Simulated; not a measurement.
# CsH (model cell, started as zinc blende): vibrational entropy S against temperature, fitted and tested on a withheld row

System: CsH (model cell, started as zinc blende), 1 Cs and 1 H in the cell, space group F-43m. Cell as run: a = 4.950, b = 4.950, c = 4.950 Å, angles 60.0, 60.0, 60.0°, 2 atoms. From the study “CsH (model cell, started as zinc blende): phonons and vibrational spectra”.

Method: DFT PBE, scalar-relativistic, plane waves, PAW. Settings shared by all rows: cutoff 420 eV, 8×8×8 k-mesh, 4×4×4 q-mesh, fixed occupations. The program's warnings: phonon interpolation lacks quadrupole term. Without the field, the optical modes at Γ form one degenerate level at 455 cm⁻¹. With the macroscopic field of the longitudinal modes the top of the zone-centre spectrum lies at 661 cm⁻¹, against 455 cm⁻¹ without it. Spin-orbit coupling is left out, which can matter for the heavy elements here. The starting cell was built on a prototype and not taken from a measurement, so the phase need not exist. These are harmonic frequencies at zero temperature: anharmonic shifts, linewidths and thermal expansion are left out.

Harmonic thermodynamic functions per atom, from the density of states. Interpolated from a 4×4×4 q mesh.

The table, with one value held back:

| temperature (K) | vibrational entropy S (J/mol-atom/K) |
| --- | --- |
| 0 | 0.00 |
| 50 | 13.24 |
| 100 | 21.50 |
| 200 | 31.59 |
| 300 | 39.16 |
| 400 | 45.24 |
| 500 | 50.24 |
| 600 | 54.48 |
| 700 | 58.12 |
| 800 | 61.32 |
| 900 | 64.17 |
| 1000 | ? |

**Question.** What vibrational entropy S should the row at temperature = 1000 K hold? Fit a suitable law to the other rows.

**Law.** At high temperature the harmonic entropy is S = 3R [ln(T/θ₀) + 1] + b/T², with kθ₀ the geometric mean of ħω, so S − 3R ln T is a straight line in 1/T² (3R = 24.943 J/(mol K), T in K). Only rows from 300 K up are used. In symbols, S − 3R ln T = c0 + c1 (10⁴/T²), with vibrational entropy S in J/mol-atom/K.

**Fit.** Least squares on 7 rows: the means are 0.0413953 for 10⁴/T² and -104.769 for S − 3R ln T; the sums about the means are Sxx = 0.00744136 and Sxy = 0.180575. So c1 = Sxy/Sxx = 24.2663 and c0 = -104.769 − c1 × 0.0413953 = -105.773.

| temperature (K) | 10⁴/T² | S − 3R ln T | computed | fit | computed − fit |
| --- | --- | --- | --- | --- | --- |
| 300 | 0.11111 | -103.1117 | 39.16 | 39.195 | -0.035 |
| 400 | 0.0625 | -104.2075 | 45.24 | 45.191 | 0.049 |
| 500 | 0.04 | -104.7735 | 50.24 | 50.211 | 0.029 |
| 600 | 0.027778 | -105.0812 | 54.48 | 54.462 | 0.018 |
| 700 | 0.020408 | -105.2862 | 58.12 | 58.128 | -0.008 |
| 800 | 0.015625 | -105.4169 | 61.32 | 61.343 | -0.023 |
| 900 | 0.012346 | -105.5049 | 64.17 | 64.201 | -0.031 |

The intercept is 3R (1 − ln θ₀), so θ₀ = exp(1 − c0/3R) = 189 K, or 131 cm⁻¹.

**Prediction.** At temperature = 1000 K, 10⁴/T² = 0.01, the fit gives S − 3R ln T = -105.5303, so the law predicts 66.773 J/mol-atom/K. The computed value is 66.74 J/mol-atom/K, 0.033 below the prediction (under 0.1 % of it). The row lies beyond the fitted rows, so this is an extrapolation.

The run (DFPT phonons, PBE, CsH, 2 atoms, k-mesh 8×8×8, cutoff 420 eV, q-mesh 4×4×4) took 6.2 min on 4 threads of Arm Neoverse N1, overloaded host.

[Hosts, paths, dates, database ids (printed as entryN), source tags and the programs' standing remarks are cut or masked in the printed files.]
